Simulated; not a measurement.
# λ, α²F and ρ(T) of Al(111) film of 4 layers, part 2 of 4

The plan: relax Al(111) film of 4 layers, check its phonons, and, if the lattice is stable, compute its Eliashberg function and ρ(T).

DFT PBE, scalar-relativistic, plane waves, PAW.

So far: Starting point; Relaxation.

### 3. Relaxing tightly for phonons

No force is left; the cell is relaxed once more with another smearing and tight thresholds.

Input file input.yaml:

```yaml
crystal:
  lattice:
    - [2.8097236638, 0.0, 0.0]
    - [-1.4048618319, 2.4332920705, 0.0]
    - [0.0, 0.0, 37.8296148056]
  atoms:
    - { symbol: Al, position: [0.0, 0.0, 0.1444463649] }
    - { symbol: Al, position: [0.3333333333, 0.6666666667, 0.2072120564] }
    - { symbol: Al, position: [0.6666666667, 0.3333333333, 0.2689971276] }
    - { symbol: Al, position: [0.0, 0.0, 0.3317628191] }
  periodic: [true, true, false]
kpoints:
  mp_grid: { grid: [12, 12, 1] }
hamiltonian:
  xc: pbe
scf:
  occupations: { method: methfessel_paxton, width: 0.2 }
output:
  forces: true
  stress: true
  eigenvalues: true
  write_density: true
  write_potential: true
  elf: true
  volumetric_format: npy
relax:
  adjacent_minimum: "off"
  f_tol: 0.001
  max_steps: 60
  cell: { stress_2d_tol: 0.002 }
```

Run with:

```console
$ dft run input.yaml --threads 4 --pin off --max-ram 16384MiB --backend cpu --events-out ev --progress --plain --runs-dir out
```

Numbers of over 12 decimals in the logs are rounded to 6 here.

The program printed:

```text
[the first part of the log is left out]
  E_aug_tail   = -0.000008  (compensation charges beyond the density's cutoff)
  E_ewald      = 5812.581782
  E_smearing   = -0.004936  (= −TS)
  E_closure    = 0.000000  (closes the sum)
  Σ components = -2149.273038   (vs F -2149.273038, Δ=0.00e0)
--- Forces (eV/Å), atoms counted from 1 ---
  atom   1  Al    -0.00000000    -0.00000000    -0.00017568
  atom   2  Al    -0.00000000    -0.00000000     0.00022150
  atom   3  Al     0.00000000     0.00000000    -0.00022150
  atom   4  Al    -0.00000000     0.00000000     0.00017568
  max |Σ_I F_I| component: 1.04e-17 eV/Å
--- 2D stress c σ (N/m, compression-positive) ---
        0.001505      -0.000000       0.000000
        0.000000       0.001505      -0.000000
        0.000000      -0.000000       0.000000
  P = ½ c Tr σ = 0.0015 N/m
--- Band table (eV; the first three rows and the last of 19) ---
[...]
° read free of the cell's end (the report's vacuum.weakly_bound_levels)
--- Relaxed structure (3 steps of the walk, 3 accepted, 1 SCFs on fresh bases) ---
[...]
cell:  # Å, volume = 258.5435 Å³
    - [2.809219, 0.0, 0]
    - [-1.404609, 2.432855, 0]
    - [0, 0, 37.8296148056]
  atoms:
    - { symbol: Al, position: [0, 0, 0.144420] }
    - { symbol: Al, position: [0.333333, 0.666667, 0.207202] }
    - { symbol: Al, position: [0.666667, 0.333333, 0.269007] }
    - { symbol: Al, position: [0, 0, 0.331790] }
```

Elapsed: 4.6 s, on 4 threads of Arm Neoverse V2, shared host; peak memory 0.52 GiB.

Little changed from the start: no atom moved by 0.005 Å and no cell edge by 0.1 %.

Valence density in the ca plane at fractional y = 0.000, with atoms of Al within 0.2 Å of it. It is the smooth field of the valence electrons, not physical close to the nuclei.

Values in e/Å³, 5 rows by 16 columns, each cell a mean:
```
0.00 0.00 0.04 0.13 0.13 0.20 0.20 0.14 0.18 0.20 0.17 0.12 0.08 0.01 0.00 0.00
0.00 0.00 0.04 0.16 0.20 0.19 0.21 0.19 0.21 0.20 0.19 0.20 0.07 0.01 0.00 0.00
0.00 0.00 0.03 0.16 0.20 0.18 0.21 0.21 0.21 0.19 0.18 0.19 0.06 0.01 0.00 0.00
0.00 0.00 0.04 0.16 0.19 0.19 0.21 0.17 0.20 0.20 0.19 0.18 0.07 0.01 0.00 0.00
0.00 0.00 0.04 0.11 0.11 0.20 0.19 0.13 0.17 0.20 0.16 0.10 0.08 0.01 0.00 0.00
```
Columns run along c (16.0 Å, from fractional 0.04 to 0.46 of the cell), rows up along a (2.8 Å). Atoms in or near the plane, at fractional coordinates: Al at (0.14, 0.00), Al at (0.33, 0.00).

ELF in the ca plane at fractional y = 0.000, with atoms of Al within 0.2 Å of it. It is the smooth field of the valence electrons, not physical close to the nuclei.

Ten even steps from '0' (0.00) to '9' (0.73), each cell a mean:
```
00000257851216888875334688886121487521000000
00000147885347788876556788877435897420000000
00000135899876677777777777766789986310000000
00000125799976666678888766666799975210000000
00000125799976677778878777766799975310000000
00000136898667778887667788777668986410000000
00000247862126888875445788886211687420000000
00001257842405888864334688886142388521000000
```
Columns run along c (16.0 Å, from fractional 0.04 to 0.46 of the cell), rows up along a (2.8 Å). Atoms in or near the plane, at fractional coordinates: Al at (0.14, 0.00), Al at (0.33, 0.00).

Electrostatic potential energy in the ca plane at fractional y = 0.000, with atoms of Al within 0.2 Å of it. With pseudopotentials it is smooth inside the atoms' cores, unlike the true potential.

Ten even steps from '0' (-21 eV) to '9' (0 eV), each cell a mean:
```
99999998502411688778888778861142048999999999
99999998620004777667887667774000268999999999
99999999864357775335776324777534689999999999
99999999987778863114774103688777889999999999
99999999876567864125775213687656789999999999
99999999741025776456886546775211478999999999
99999998510202687778888777872020058999999999
99999998403520688888998888861254047999999999
```
Columns run along c (16.0 Å, from fractional 0.04 to 0.46 of the cell; values clipped at the 3rd and 97th percentile), rows up along a (2.8 Å). Atoms in or near the plane, at fractional coordinates: Al at (0.14, 0.00), Al at (0.33, 0.00).

### 4. Phonons: q 2×2×1, k 6×6×1

Couplings are defined for a stable lattice alone, so phonons come first.

Input file input.yaml:

```yaml
crystal:
  lattice:
    - [2.8092188313, 0.0, 0.0]
    - [-1.4046094157, 2.4328548727, 0.0]
    - [0.0, 0.0, 37.8296148056]
  atoms:
    - { symbol: Al, position: [0.0, 0.0, 0.1444195095] }
    - { symbol: Al, position: [0.3333333333, 0.6666666667, 0.207202417] }
    - { symbol: Al, position: [0.6666666667, 0.3333333333, 0.269006767] }
    - { symbol: Al, position: [0.0, 0.0, 0.3317896745] }
  periodic: [true, true, false]
kpoints:
  mp_grid: { grid: [6, 6, 1] }
hamiltonian:
  xc: pbe
scf:
  occupations: { method: methfessel_paxton, width: 0.2 }
output:
  eigenvalues: true
phonons:
  method: dfpt
  qmesh: [2, 2, 1]
  temperatures: { t_max: 1000, t_step: 50 }
  qpath:
    path:
      - [0.0, 0.0, 0.0]
      - [0.5, 0.0, 0.0]
      - [0.33333333, 0.33333333, 0.0]
      - [0.0, 0.0, 0.0]
    npoints: 10
```

The program printed:

```text
Warning: crystal.symmetry: narrowed to the stabiliser of the run's FFT grids — unitary ops 12 → 6. A phonons.method: dfpt run fills in the rows of the dynamical matrix that it does not solve by its symmetry operations, which is exact only for operations that map its FFT grids onto themselves: filled in by any other, the frequencies could depend on the order in which like atoms are typed, or, by more than the grids' own error, on where the crystal sits among the grids' points. Excluded: 6 operations. The run can therefore solve more perturbations, solve them on more k-points, or both, and cost more. [rest of the remark cut]
[...]
Crystal: 4 atoms, lattice volume = 258.544 Å³
Basis set: ecut = 420 eV, 5119 PW (Γ), exchange–correlation on 40×40×512 points (8 copies of the dense FFT grid, shifted against one another)
Bands: 10, of which v1, the nominal top of the filled ones, is band 6 counted from 1 (5 counted from 0)
Symmetry: 12 space group operations
k-points: 7 of 36 (irreducible under 6 space group operations, time reversal used)
[...]
SCF iter   1: F=—  HF=-2149.386564 eV  |F-HF|=—  |Δ(HF+E_count)|=         —  Δρ=2.07e-3  dr2=1.01e-1  ethr=1.77e-3  ⟨swp⟩=11.3  Hψ=821  notcnv=0
[...]
SCF iter  10: F=-2149.375274 eV  HF=-2149.375274 eV  |F-HF|=3.64e-11  |Δ(HF+E_count)|=  5.83e-10  S|Δr|=    0.00e0  Δρ=2.39e-8  dr2=4.56e-12  ethr=1.00e-12  ⟨swp⟩=13.9  Hψ=627  notcnv=0
SCF 1 converged in 10 iterations: F = -2149.375274 eV  dr2 = 4.56e-12
[...]
phonons: the bands overlap, so this run is a metal and interpolates without the dipole-dipole term. If the crystal is really an insulator or semiconductor, its LO-TO splitting is missing
NSCF: frozen V_eff on 7 k-points
[...]
DFPT response loops at q = (0, 0, 0) (fractional): preconditioner auto → none (partly filled bands, converged f_vac=0.668); β = 0.50; Broyden in place of MSR1
[...]
SCF converged after 10 iterations
Stability not checked: this state was not tested for a lower state beside it, because cold or Methfessel-Paxton smearing, or corrected tetrahedra, fill the levels in a way that the test cannot read (fill_not_monotonic; see scf.lower_state_search)
Free energy (F): -2149.375274 eV
[...]
Internal energy: -2149.369531 eV  (E = F + TS)
E sigma→0 (E₀):  -2149.373838 eV
Entropy (-TS):   -0.005743 eV (-1.436 meV/atom)
Fermi energy:    -4.277112 eV
[...]
--- Band table (eV; the first three rows and the last of 7) ---
[...]
° read free of the cell's end (the report's vacuum.weakly_bound_levels)
--- Phonons (Γ-DFPT): 8 representative perturbations + reference (Σ response iterations 28) ---
  ASR residual: 8.105e-5 → 0.000e0 eV/Å²; symmetrization residual: 4.462e-7 eV/Å²
  The last average, over the group as it would stand without the narrowing to the FFT grids, took up to 2.552e-7 eV/Å² of the zone centre's force constants
  ASR residual per site (eV/Å²): 1.56e-5 1.34e-5 1.06e-5 8.10e-5
  Γ frequencies (cm⁻¹): 0.00 0.00 0.00 56.59 56.59 92.39 100.20 100.20 127.23 127.23 220.16 307.78
--- Phonons (arbitrary-q DFPT): 2 irreducible q on the 2×2×1 mesh ---
  q = [0.0000, 0.0000, 0.0000] (star 1, of the zone-centre solve; hermiticity 1.75e-7, symmetrization 1.03e-12, taken by the last average 5.01e-8): -0.00 0.00 0.00 56.59 56.59 92.39 100.20 100.20 127.23 127.23 220.16 307.78
  q = [0.0000, -0.5000, 0.0000] (star 3, 12 solved perturbations on 13 of 36 k-point pairs; hermiticity 2.02e-7, symmetrization 2.80e-8, taken by the last average 1.32e-7): 108.43 109.59 158.69 168.11 185.38 189.40 209.07 211.00 247.83 302.46 308.37 317.96
  sum rule: each row above includes the acoustic sum rule's correction from the zone centre's row sums; it moved no ω² by more than (0.90 cm⁻¹)²
  mesh force constants: q→R imaginary residual 1.90e-17; ASR residual 8.105e-5 → 0.000e0 eV/Å²; symmetrization residual 3.553e-15 eV/Å²
  interpolated dispersion: 31 rows × 12 modes
  density of states and harmonic sums: on the 26×26×1 q-mesh, interpolated from the force constants of a 2×2×1 supercell (no non-analytic term)
  largest difference from the sums on the solved wave vectors: F 1.12e-1 eV, S 1.76e-4 and C_V 6.42e-5 eV/K
  zero-point energy: 0.141048 eV/cell   skipped modes (ω ≤ 0): 3   left out of the sums: 3.70e-4 of the cell's modes: C_V's classical limit lies that fraction below 3 k_B per atom; for a crystal, a wire or a layer, F and S can be off by more, and a phonons.interpolated_qmesh denser along its periods is the remedy for the sampling
```

Run time: 17 s. Hardware: 4 threads; peak memory 0.7 GiB; 60 s of CPU time.

This step gave:

```yaml
zero_point_energy: 0.1410 eV/cell
share_of_imaginary_modes_in_the_plain_interpolation_between_solved_wavevectors: 0
highest_frequency_solved_or_plainly_interpolated: 318 cm⁻¹
```

Solved on the 2×2×1 mesh alone; all other wavevectors are interpolated. The phonon branches at the labelled points (cm⁻¹):

```
  point  branch 1  branch 2  branch 3  branch 4  branch 9  branch 10  branch 11  branch 12
      Γ         0         0         0        57       127        127        220        308
halfway        67        82       104       130       221        236        243        275
      M       108       110       159       168       248        302        308        318
halfway       103       108       180       194       244        293        297        308
      K       100       111       188       188       261        278        278        287
halfway        76        83       135       153       241        249        254        265
      Γ         0         0         0        57       127        127        220        308
```

Among the solved wavevectors the lowest mode, translations apart, is 56.6 cm⁻¹, so these are real on this k mesh.

(Part 2 of 4 ends here.)

[Logs are printed without paths, hosts, clocks, repeated set-up lines and the standing remarks that a program may print on its own settings, such as how far it seeks lower states.]

[Hosts, paths, dates, database ids (printed as entryN), source tags and the programs' standing remarks are cut or masked in the printed files.]
